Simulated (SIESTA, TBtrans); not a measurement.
# point contact of two Pb(111) tips, apexes (Pb and Pb) 3.41 Å apart as built, 3 x 3 cell: electron transport, first of a series, part 2 of 4

Aim: the trend of the conductance over a series that starts from point contact of two Pb(111) tips, apexes (Pb and Pb) 3.41 Å apart as built, 3 x 3 cell. The current runs along the third cell vector; the first and last atoms are layers of the leads.

SIESTA 5.4.2 and TBtrans 5.4.2; PBE, numerical atomic orbitals (DZP), PseudoDojo norm-conserving files converted to PSML; Green functions with half-infinite leads (the session's first sound run).

So far. Step 2 (The electrode): SIESTA lists orbital radii in bohr. The longest on the lead's atoms, 7.64 bohr, is 4.04 Å, so two such orbitals overlap up to 8.09 Å; the nearest atoms of layers two apart are 11.80 Å apart. The projectors of the pseudopotentials let the Hamiltonian reach a little farther than the overlap. Step 3 (The junction at zero bias, case apex distance 3.41 Å): This run is periodic; the leads' self-energies come in only at the next step.

## Step 4: T(E) at 0 V, case apex distance 3.41 Å

This step: PBE, numerical atomic orbitals (DZP), PseudoDojo norm-conserving files converted to PSML; Hamiltonian of the periodic cell between leads' self-energies (TBtrans 5.4.2).

With the Hamiltonian fixed, the transmission follows on an energy grid along the real axis; no further self-consistency is needed.

Contents of TBT.fdf:

```
TS.Voltage 0 eV
TBT.HS DEV.TSHS
%block TBT.k
  4 0 0 0.0
  0 4 0 0.0
  0 0 1 0.0
%endblock TBT.k
%block TBT.Contour.line
  from -1.02 eV to 1.02 eV
  delta 0.04 eV
  method mid-rule
%endblock TBT.Contour.line
TBT.T.Bulk true
TBT.DOS.Gf true
TBT.T.Eig 3
TBT.Elecs.Eta 0.0001 eV
%include DEV.fdf
```

The run is started by

```console
$ OMP_NUM_THREADS=1 mpirun -n 4 tbtrans TBT.fdf > s0.tbt0.out
```

The program printed:

```text
[set-up: chosen lines alone; mixer, timer, moment and ruler lines and repeats of a warning are left out throughout]
                           *  WELCOME TO TBtrans  *
reinit: Reading from file TBT.fdf
reinit: System Label: DEV
tbt: Number of transport k-points = 10
tbt: Electronic temperature (reference)             =  300.0000 K
tbt: No applied bias
tbt:           >> Electrodes <<
tbt: >> Left
tbt:   Chemical shift                               =    0.000000 eV
tbt:   Electronic temperature                       =  300.000000 K
tbt:   Electrode self-energy imaginary Eta          =  0.1000E-03 eV
tbt: >> Right
tbt:   Chemical shift                               =    0.000000 eV
tbt:   Electronic temperature                       =  300.000000 K
tbt:   Electrode self-energy imaginary Eta          =  0.1000E-03 eV
ts:              >> TBtrans contour <<
 Left principal cell is perfect!
 Right principal cell is perfect!
Region (17): [A]-device
  [ 28 -- 44 ]
  [ 1 -- 27 ]
  [ 28 -- 31 ]
  [ 45 -- 71 ]
  [ 33 -- 44 ]
Region (3): [TRI] device region
tbt: [memory] sum of electrode and sparse: 57.101 MB
tbt: Estimated file size of DEV.TBT.nc: 2.510 MB
[...]
Currents (ensure entire Fermi function window):
Left -> Right, V [V] / I [A]:  0.00000     V /  0.00000     A
Left -> Right, V [V] / P [W]:  0.00000     V /  0.00000     W
```

Run time: 12 min. Hardware: 4 MPI ranks of Intel Xeon Platinum 8375C at 2.90GHz (Ice Lake), shared host; peak memory 0.69 GiB.

Numbers from this step:

| Property | Result |
| --- | --- |
| transmission at the Fermi level | 2.013 |
| open channels of the lead | 12.06 |
| conductance | 2.011 G₀ |

One spin. Table of transmission by energy, zero at the Fermi level:

```csv
energy (eV),transmission
-1.000,0.676
-0.920,0.621
-0.800,0.755
-0.720,0.890
-0.600,1.18
-0.520,1.31
-0.440,1.39
-0.320,1.53
-0.240,1.68
-0.160,1.83
-0.040,2.00
0.000,2.01
0.040,2.03
0.080,2.04
0.160,1.99
0.240,1.94
0.320,1.94
0.440,1.95
0.520,1.89
0.600,1.90
0.720,1.88
0.800,1.84
0.920,1.89
1.000,1.90
```

At the mean Fermi level; k in fractions of b1, b2. Transmission by k:

```csv
k1,k2,weight,t
-0.25,9.90e-18,0.125,2.044
0,0,0.0625,2.067
0.5,-1.98e-17,0.0625,1.93
-0.25,0.25,0.125,2.015
0,0.25,0.125,2.044
0.25,0.25,0.125,2.044
0.5,0.25,0.125,2.015
-0.25,0.5,0.125,2.015
0,0.5,0.0625,1.93
0.5,0.5,0.0625,1.93
```

One spin. Open channels of the lead against energy, zero at the Fermi level:

```csv
energy (eV),open channels of the lead
-1.000,9.43
-0.920,9.43
-0.800,10.6
-0.720,10.6
-0.600,11.3
-0.520,11.3
-0.440,11.3
-0.320,10.6
-0.240,11.3
-0.160,10.6
-0.040,12.1
0.000,12.1
0.040,12.1
0.160,11.3
0.240,10.9
0.320,10.9
0.440,11.7
0.520,12.1
0.600,12.1
0.720,12.8
0.800,12.8
0.920,15.8
1.000,15.1
```

Eigenchannel transmission against energy, zero at the Fermi level:

```csv
energy (eV),channel 1,channel 2,channel 3
-1.000,0.623,0.0356,0.0181
-0.920,0.528,0.0631,0.0295
-0.800,0.574,0.129,0.0530
-0.720,0.630,0.176,0.0846
-0.600,0.795,0.240,0.140
-0.520,0.886,0.268,0.157
-0.440,0.950,0.277,0.166
-0.320,0.957,0.341,0.228
-0.240,0.920,0.416,0.339
-0.160,0.862,0.527,0.438
-0.040,0.802,0.682,0.518
0.000,0.805,0.675,0.533
0.040,0.836,0.659,0.539
0.160,0.882,0.592,0.516
0.240,0.899,0.585,0.454
0.320,0.911,0.619,0.415
0.440,0.914,0.651,0.383
0.520,0.922,0.612,0.352
0.600,0.935,0.615,0.352
0.720,0.957,0.572,0.347
0.800,0.968,0.544,0.328
0.920,0.971,0.587,0.329
1.000,0.976,0.590,0.333
```

The conductance is 2.01 G0. The largest eigenchannels at the Fermi level pass 0.80, 0.68 and 0.53 (means over the transverse mesh). By hand: With G0 = 2e²/h = 77.48 µS, G = 2.01 × 77.48 µS = 156 µS, a resistance of 6.42 kΩ a cell.

## Step 5: The junction at zero bias, case apex distance 3.56 Å

This step: PBE, numerical atomic orbitals (DZP), PseudoDojo norm-conserving files converted to PSML; periodic run of the junction (SIESTA 5.4.2).

Changed here: apex distance 3.56 Å.

Contents of DEV.fdf:

```
SystemLabel DEV
NumberOfAtoms 71
NumberOfSpecies 1
%block ChemicalSpeciesLabel
  1 82 Pb
%endblock ChemicalSpeciesLabel
LatticeConstant 1.0 Ang
%block LatticeVectors
  10.670241 0.000000 0.000000
  5.335121 9.240700 0.000000
  0.000000 0.000000 32.310311
%endblock LatticeVectors
AtomicCoordinatesFormat Ang
%block AtomicCoordinatesAndAtomicSpecies
  0.000000 0.000000 1.452036 1
  1.778374 3.080233 1.452036 1
  3.556747 6.160467 1.452036 1
  3.556747 0.000000 1.452036 1
  5.335121 3.080233 1.452036 1
  7.113494 6.160467 1.452036 1
  7.113494 0.000000 1.452036 1
  8.891868 3.080233 1.452036 1
  10.670241 6.160467 1.452036 1
  1.778374 1.026744 4.356108 1
  3.556747 4.106978 4.356108 1
  5.335121 7.187211 4.356108 1
  5.335121 1.026744 4.356108 1
  7.113494 4.106978 4.356108 1
  8.891868 7.187211 4.356108 1
  8.891868 1.026744 4.356108 1
  10.670241 4.106978 4.356108 1
  12.448615 7.187211 4.356108 1
  3.556747 2.053489 7.260180 1
  5.335121 5.133722 7.260180 1
  7.113494 8.213956 7.260180 1
  7.113494 2.053489 7.260180 1
  8.891868 5.133722 7.260180 1
  10.670241 8.213956 7.260180 1
  10.670241 2.053489 7.260180 1
  12.448615 5.133722 7.260180 1
  14.226988 8.213956 7.260180 1
  8.891868 3.080233 10.164251 1
  7.113494 6.160467 10.164251 1
  5.335121 3.080233 10.164251 1
  7.113494 4.106978 12.923120 1
  7.113494 4.106978 16.483120 1
  8.891868 3.080233 19.241988 1
  7.113494 6.160467 19.241988 1
  5.335121 3.080233 19.241988 1
  3.556747 2.053489 22.146060 1
  5.335121 5.133722 22.146060 1
  7.113494 8.213956 22.146060 1
  7.113494 2.053489 22.146060 1
  8.891868 5.133722 22.146060 1
  10.670241 8.213956 22.146060 1
  10.670241 2.053489 22.146060 1
  12.448615 5.133722 22.146060 1
  14.226988 8.213956 22.146060 1
  0.000000 0.000000 25.050132 1
  1.778374 3.080233 25.050132 1
  3.556747 6.160467 25.050132 1
  3.556747 0.000000 25.050132 1
  5.335121 3.080233 25.050132 1
  7.113494 6.160467 25.050132 1
  7.113494 0.000000 25.050132 1
  8.891868 3.080233 25.050132 1
  10.670241 6.160467 25.050132 1
  1.778374 1.026744 27.954204 1
  3.556747 4.106978 27.954204 1
  5.335121 7.187211 27.954204 1
  5.335121 1.026744 27.954204 1
  7.113494 4.106978 27.954204 1
  8.891868 7.187211 27.954204 1
  8.891868 1.026744 27.954204 1
  10.670241 4.106978 27.954204 1
  12.448615 7.187211 27.954204 1
  3.556747 2.053489 30.858275 1
  5.335121 5.133722 30.858275 1
  7.113494 8.213956 30.858275 1
  7.113494 2.053489 30.858275 1
  8.891868 5.133722 30.858275 1
  10.670241 8.213956 30.858275 1
  10.670241 2.053489 30.858275 1
  12.448615 5.133722 30.858275 1
  14.226988 8.213956 30.858275 1
%endblock AtomicCoordinatesAndAtomicSpecies
XC.Functional GGA
XC.Authors PBE
PAO.BasisSize DZP
PAO.EnergyShift 0.01 Ry
PAO.SplitNorm 0.15
Mesh.Cutoff 250 Ry
ElectronicTemperature 300 K
Spin non-polarized
MaxSCFIterations 200
SCF.MustConverge true
SCF.DM.Tolerance 0.0001
SCF.H.Tolerance 0.001 eV
SCF.Mixer.Method Pulay
SCF.Mixer.Weight 0.05
SCF.Mixer.History 10
WriteMullikenPop 1
%block kgrid.MonkhorstPack
  2 0 0 0.0
  0 2 0 0.0
  0 0 2 0.0
%endblock kgrid.MonkhorstPack
%block TS.Elecs
  Left
  Right
%endblock TS.Elecs
%block TS.Elec.Left
  HS ELEC.TSHS
  chemical-potential Left
  semi-inf-direction -A3
  electrode-position 1
  bulk false
  Eta 0.0001 eV
  Out-of-core true
  tbt.Out-of-core false
%endblock TS.Elec.Left
%block TS.Elec.Right
  HS ELEC.TSHS
  chemical-potential Right
  semi-inf-direction +A3
  electrode-position end -1
  bulk false
  Eta 0.0001 eV
  Out-of-core true
  tbt.Out-of-core false
%endblock TS.Elec.Right
%block TS.ChemPots
  Left
  Right
%endblock TS.ChemPots
%block TS.ChemPot.Left
  mu V/2
  contour.eq
    begin
      C-Left
      T-Left
    end
%endblock TS.ChemPot.Left
%block TS.Contour.C-Left
  part circle
  from -40.0 eV + V/2 to -10 kT + V/2
  points 25
  method g-legendre
%endblock TS.Contour.C-Left
%block TS.Contour.T-Left
  part tail
  from prev to inf
  points 10
  method g-fermi
%endblock TS.Contour.T-Left
%block TS.ChemPot.Right
  mu -V/2
  contour.eq
    begin
      C-Right
      T-Right
    end
%endblock TS.ChemPot.Right
%block TS.Contour.C-Right
  part circle
  from -40.0 eV - V/2 to -10 kT - V/2
  points 25
  method g-legendre
%endblock TS.Contour.C-Right
%block TS.Contour.T-Right
  part tail
  from prev to inf
  points 10
  method g-fermi
%endblock TS.Contour.T-Right
TS.Elecs.Neglect.Principal true
TS.Contours.Eq.Pole 2.5 eV
%block TS.Contours.nEq
  neq
%endblock TS.Contours.nEq
%block TS.Contour.nEq.neq
  part line
  from -|V|/2 - 5 kT to |V|/2 + 5 kT
  delta 0.02 eV
  method mid-rule
%endblock TS.Contour.nEq.neq
SaveElectrostaticPotential true
DM.UseSaveDM true
SolutionMethod diagon
TS.HS.Save true
```

The run is started by

```console
$ OMP_NUM_THREADS=1 mpirun -n 4 siesta DEV.fdf > s1.scf0.out
```

The program printed:

```text
[...]
initatomlists: Number of atoms, orbitals, and projectors:     71  1278  1278
siesta: k-grid: Number of k-points = 8
Attempting to read DM from file... Failed...
InitMesh: MESH = 90 x 90 x 320 = 2592000
[...]
iscf     Eharris(eV)        E_KS(eV)     FreeEng(eV)     dDmax    Ef(eV) dHmax(eV)
[...]
scf:   18  -135910.720892  -135910.720896  -135910.860976  0.000034 -3.278389  0.004339
   scf:   19  -135910.720905  -135910.720901  -135910.860982  0.000107 -3.278133  0.002254
   scf:   20  -135910.720901  -135910.720901  -135910.860983  0.000025 -3.278104  0.001529
   scf:   21  -135910.720899  -135910.720900  -135910.860983  0.000021 -3.278090  0.000924
[...]
SCF Convergence by DM+H criterion
max |DM_out - DM_in|         :     0.0000207221
max |H_out - H_in|      (eV) :     0.0009242388
SCF cycle converged after 21 iterations
siesta:         Total = -135910.720900
siesta:         Fermi =      -3.278090
dhscf: Vacuum level (max, mean) =    0.447900    0.352812 eV
Job completed
```

Wall time 5.3 min (4 MPI ranks); peak memory 2 GiB.

## Step 6: Transmission at zero bias, case apex distance 3.56 Å

This step: PBE, numerical atomic orbitals (DZP), PseudoDojo norm-conserving files converted to PSML; Hamiltonian of the periodic cell between leads' self-energies (TBtrans 5.4.2).

TBT.fdf is that of step 4.

The run is started by

```console
$ OMP_NUM_THREADS=1 mpirun -n 4 tbtrans TBT.fdf > s1.tbt0.out
```

The program printed:

```text
[set-up: chosen lines alone; mixer, timer, moment and ruler lines and repeats of a warning are left out throughout]
                           *  WELCOME TO TBtrans  *
reinit: Reading from file TBT.fdf
reinit: System Label: DEV
tbt: Number of transport k-points = 10
tbt: Electronic temperature (reference)             =  300.0000 K
tbt: No applied bias
tbt:           >> Electrodes <<
tbt: >> Left
tbt:   Chemical shift                               =    0.000000 eV
tbt:   Electronic temperature                       =  300.000000 K
[...]
tbt:   Electronic temperature                       =  300.000000 K
tbt:   Electrode self-energy imaginary Eta          =  0.1000E-03 eV
ts:              >> TBtrans contour <<
 Left principal cell is perfect!
 Right principal cell is perfect!
Region (17): [A]-device
  [ 28 -- 44 ]
  [ 1 -- 27 ]
  [ 28 -- 31 ]
  [ 45 -- 71 ]
  [ 33 -- 44 ]
Region (3): [TRI] device region
tbt: [memory] sum of electrode and sparse: 57.101 MB
tbt: Estimated file size of DEV.TBT.nc: 2.510 MB
[...]
Currents (ensure entire Fermi function window):
Left -> Right, V [V] / I [A]:  0.00000     V /  0.00000     A
Left -> Right, V [V] / P [W]:  0.00000     V /  0.00000     W
```

The job ended after 12 min (4 MPI ranks; peak memory 0.69 GiB).

One spin. The transmission by energy, zero at the Fermi level:

```csv
energy (eV),transmission
-1.000,0.568
-0.920,0.500
-0.880,0.502
-0.800,0.633
-0.720,0.738
-0.640,0.896
-0.600,0.976
-0.520,1.11
-0.440,1.20
-0.360,1.28
-0.320,1.32
-0.240,1.41
-0.160,1.52
-0.120,1.56
-0.040,1.68
0.000,1.69
0.040,1.71
0.080,1.72
0.120,1.71
0.160,1.69
0.240,1.66
0.320,1.68
0.360,1.70
0.440,1.69
0.520,1.64
0.600,1.65
0.640,1.66
0.720,1.64
0.800,1.62
0.880,1.63
0.920,1.67
1.000,1.68
```

The conductance is 1.69 G0, 16 % under that of the case apex distance 3.41 Å. The largest eigenchannels at the Fermi level pass 0.71, 0.56 and 0.41 (means over the transverse mesh).

## Step 7: Self-consistent junction, 0 V, case apex distance 3.96 Å

This step: PBE, numerical atomic orbitals (DZP), PseudoDojo norm-conserving files converted to PSML; periodic run of the junction (SIESTA 5.4.2).

Changed here: apex distance 3.96 Å.

DEV.fdf, as its differences from that of step 5:

```diff
@@ -10,3 +10,3 @@
   5.335121 9.240700 0.000000
-  0.000000 0.000000 32.310311
+  0.000000 0.000000 32.710311
 %endblock LatticeVectors
@@ -45,42 +45,42 @@
   7.113494 4.106978 12.923120 1
-  7.113494 4.106978 16.483120 1
-  8.891868 3.080233 19.241988 1
-  7.113494 6.160467 19.241988 1
-  5.335121 3.080233 19.241988 1
-  3.556747 2.053489 22.146060 1
-  5.335121 5.133722 22.146060 1
-  7.113494 8.213956 22.146060 1
-  7.113494 2.053489 22.146060 1
-  8.891868 5.133722 22.146060 1
-  10.670241 8.213956 22.146060 1
-  10.670241 2.053489 22.146060 1
-  12.448615 5.133722 22.146060 1
-  14.226988 8.213956 22.146060 1
-  0.000000 0.000000 25.050132 1
-  1.778374 3.080233 25.050132 1
-  3.556747 6.160467 25.050132 1
-  3.556747 0.000000 25.050132 1
-  5.335121 3.080233 25.050132 1
-  7.113494 6.160467 25.050132 1
-  7.113494 0.000000 25.050132 1
-  8.891868 3.080233 25.050132 1
-  10.670241 6.160467 25.050132 1
-  1.778374 1.026744 27.954204 1
-  3.556747 4.106978 27.954204 1
-  5.335121 7.187211 27.954204 1
-  5.335121 1.026744 27.954204 1
-  7.113494 4.106978 27.954204 1
-  8.891868 7.187211 27.954204 1
-  8.891868 1.026744 27.954204 1
-  10.670241 4.106978 27.954204 1
-  12.448615 7.187211 27.954204 1
-  3.556747 2.053489 30.858275 1
-  5.335121 5.133722 30.858275 1
-  7.113494 8.213956 30.858275 1
-  7.113494 2.053489 30.858275 1
-  8.891868 5.133722 30.858275 1
-  10.670241 8.213956 30.858275 1
-  10.670241 2.053489 30.858275 1
-  12.448615 5.133722 30.858275 1
-  14.226988 8.213956 30.858275 1
+  7.113494 4.106978 16.883120 1
+  8.891868 3.080233 19.641988 1
+  7.113494 6.160467 19.641988 1
+  5.335121 3.080233 19.641988 1
+  3.556747 2.053489 22.546060 1
+  5.335121 5.133722 22.546060 1
+  7.113494 8.213956 22.546060 1
+  7.113494 2.053489 22.546060 1
+  8.891868 5.133722 22.546060 1
+  10.670241 8.213956 22.546060 1
+  10.670241 2.053489 22.546060 1
+  12.448615 5.133722 22.546060 1
+  14.226988 8.213956 22.546060 1
+  0.000000 0.000000 25.450132 1
+  1.778374 3.080233 25.450132 1
+  3.556747 6.160467 25.450132 1
+  3.556747 0.000000 25.450132 1
+  5.335121 3.080233 25.450132 1
+  7.113494 6.160467 25.450132 1
+  7.113494 0.000000 25.450132 1
+  8.891868 3.080233 25.450132 1
+  10.670241 6.160467 25.450132 1
+  1.778374 1.026744 28.354204 1
+  3.556747 4.106978 28.354204 1
+  5.335121 7.187211 28.354204 1
+  5.335121 1.026744 28.354204 1
+  7.113494 4.106978 28.354204 1
+  8.891868 7.187211 28.354204 1
+  8.891868 1.026744 28.354204 1
+  10.670241 4.106978 28.354204 1
+  12.448615 7.187211 28.354204 1
+  3.556747 2.053489 31.258275 1
+  5.335121 5.133722 31.258275 1
+  7.113494 8.213956 31.258275 1
+  7.113494 2.053489 31.258275 1
+  8.891868 5.133722 31.258275 1
+  10.670241 8.213956 31.258275 1
+  10.670241 2.053489 31.258275 1
+  12.448615 5.133722 31.258275 1
+  14.226988 8.213956 31.258275 1
 %endblock AtomicCoordinatesAndAtomicSpecies
```

The run is started by

```console
$ OMP_NUM_THREADS=1 mpirun -n 4 siesta DEV.fdf > s2.scf0.out
```

The program printed:

```text
[...]
initatomlists: Number of atoms, orbitals, and projectors:     71  1278  1278
siesta: k-grid: Number of k-points = 8
Attempting to read DM from file... Failed...
InitMesh: MESH = 90 x 90 x 320 = 2592000
[...]
iscf     Eharris(eV)        E_KS(eV)     FreeEng(eV)     dDmax    Ef(eV) dHmax(eV)
[...]
scf:   19  -135910.555565  -135910.555558  -135910.693462  0.000124 -3.273817  0.002058
   scf:   20  -135910.555562  -135910.555560  -135910.693463  0.000025 -3.273738  0.001807
   scf:   21  -135910.555563  -135910.555561  -135910.693463  0.000024 -3.273687  0.001263
   scf:   22  -135910.555561  -135910.555561  -135910.693463  0.000017 -3.273655  0.000849
[...]
SCF Convergence by DM+H criterion
max |DM_out - DM_in|         :     0.0000169590
max |H_out - H_in|      (eV) :     0.0008491944
SCF cycle converged after 22 iterations
siesta:         Total = -135910.555561
siesta:         Fermi =      -3.273655
dhscf: Vacuum level (max, mean) =    0.438361    0.323463 eV
Job completed
```

Wall time 5.4 min (4 MPI ranks); peak memory 2 GiB.

## Step 8: T(E) at 0 V, case apex distance 3.96 Å

This step: PBE, numerical atomic orbitals (DZP), PseudoDojo norm-conserving files converted to PSML; Hamiltonian of the periodic cell between leads' self-energies (TBtrans 5.4.2).

TBT.fdf is that of step 6.

The run is started by

```console
$ OMP_NUM_THREADS=1 mpirun -n 4 tbtrans TBT.fdf > s2.tbt0.out
```

The program printed:

```text
[set-up: chosen lines alone; mixer, timer, moment and ruler lines and repeats of a warning are left out throughout]
                           *  WELCOME TO TBtrans  *
reinit: Reading from file TBT.fdf
reinit: System Label: DEV
tbt: Number of transport k-points = 10
tbt: Electronic temperature (reference)             =  300.0000 K
tbt: No applied bias
tbt:           >> Electrodes <<
tbt: >> Left
tbt:   Chemical shift                               =    0.000000 eV
tbt:   Electronic temperature                       =  300.000000 K
[...]
tbt:   Electronic temperature                       =  300.000000 K
tbt:   Electrode self-energy imaginary Eta          =  0.1000E-03 eV
ts:              >> TBtrans contour <<
 Left principal cell is perfect!
 Right principal cell is perfect!
Region (17): [A]-device
  [ 28 -- 44 ]
  [ 1 -- 27 ]
  [ 28 -- 31 ]
  [ 45 -- 71 ]
  [ 33 -- 44 ]
Region (3): [TRI] device region
tbt: [memory] sum of electrode and sparse: 57.099 MB
tbt: Estimated file size of DEV.TBT.nc: 2.510 MB
[...]
Currents (ensure entire Fermi function window):
Left -> Right, V [V] / I [A]:  0.00000     V /  0.00000     A
Left -> Right, V [V] / P [W]:  0.00000     V /  0.00000     W
```

Wall time 12 min (4 MPI ranks); peak memory 0.69 GiB.

One spin. The transmission by energy, zero at the Fermi level:

```csv
energy (eV),transmission
-1.000,0.329
-0.960,0.296
-0.880,0.296
-0.840,0.351
-0.800,0.376
-0.720,0.432
-0.680,0.471
-0.640,0.517
-0.560,0.610
-0.520,0.652
-0.440,0.737
-0.400,0.776
-0.360,0.796
-0.280,0.819
-0.240,0.810
-0.200,0.813
-0.120,0.857
-0.080,0.908
-0.040,0.923
0.000,0.935
0.040,0.962
0.080,0.986
0.120,0.994
0.200,0.992
0.240,1.01
0.280,1.02
0.360,1.06
0.400,1.07
0.440,1.07
0.520,1.06
0.560,1.08
0.640,1.10
0.680,1.11
0.720,1.11
0.800,1.12
0.840,1.13
0.880,1.13
0.960,1.17
1.000,1.18
```

The conductance is 0.940 G0, 0.47 times that of the case apex distance 3.41 Å. The largest eigenchannels at the Fermi level pass 0.48, 0.28 and 0.18 (means over the transverse mesh). By hand: Mott's formula S = −(π²k²T/3e) d ln T/dE has the factor 7.33 µV/K × eV at 300 K; T(−0.05 eV) = 0.9197 and T(+0.05 eV) = 0.9682 give a slope of 0.514 per eV and S ≈ -3.77 µV/K, against -3.92 from the full integral.

[end of part 2 of 4]

[Logs are printed without paths, hosts, clocks, repeated set-up lines and the standing remarks that a program may print on its own settings, such as how far it seeks lower states.]

[Hosts, paths, dates, database ids (printed as entryN), source tags and the programs' standing remarks are cut or masked in the printed files.]

[The hand estimate by Mott's formula is printed only where it lies within 25 % of the full integral.]
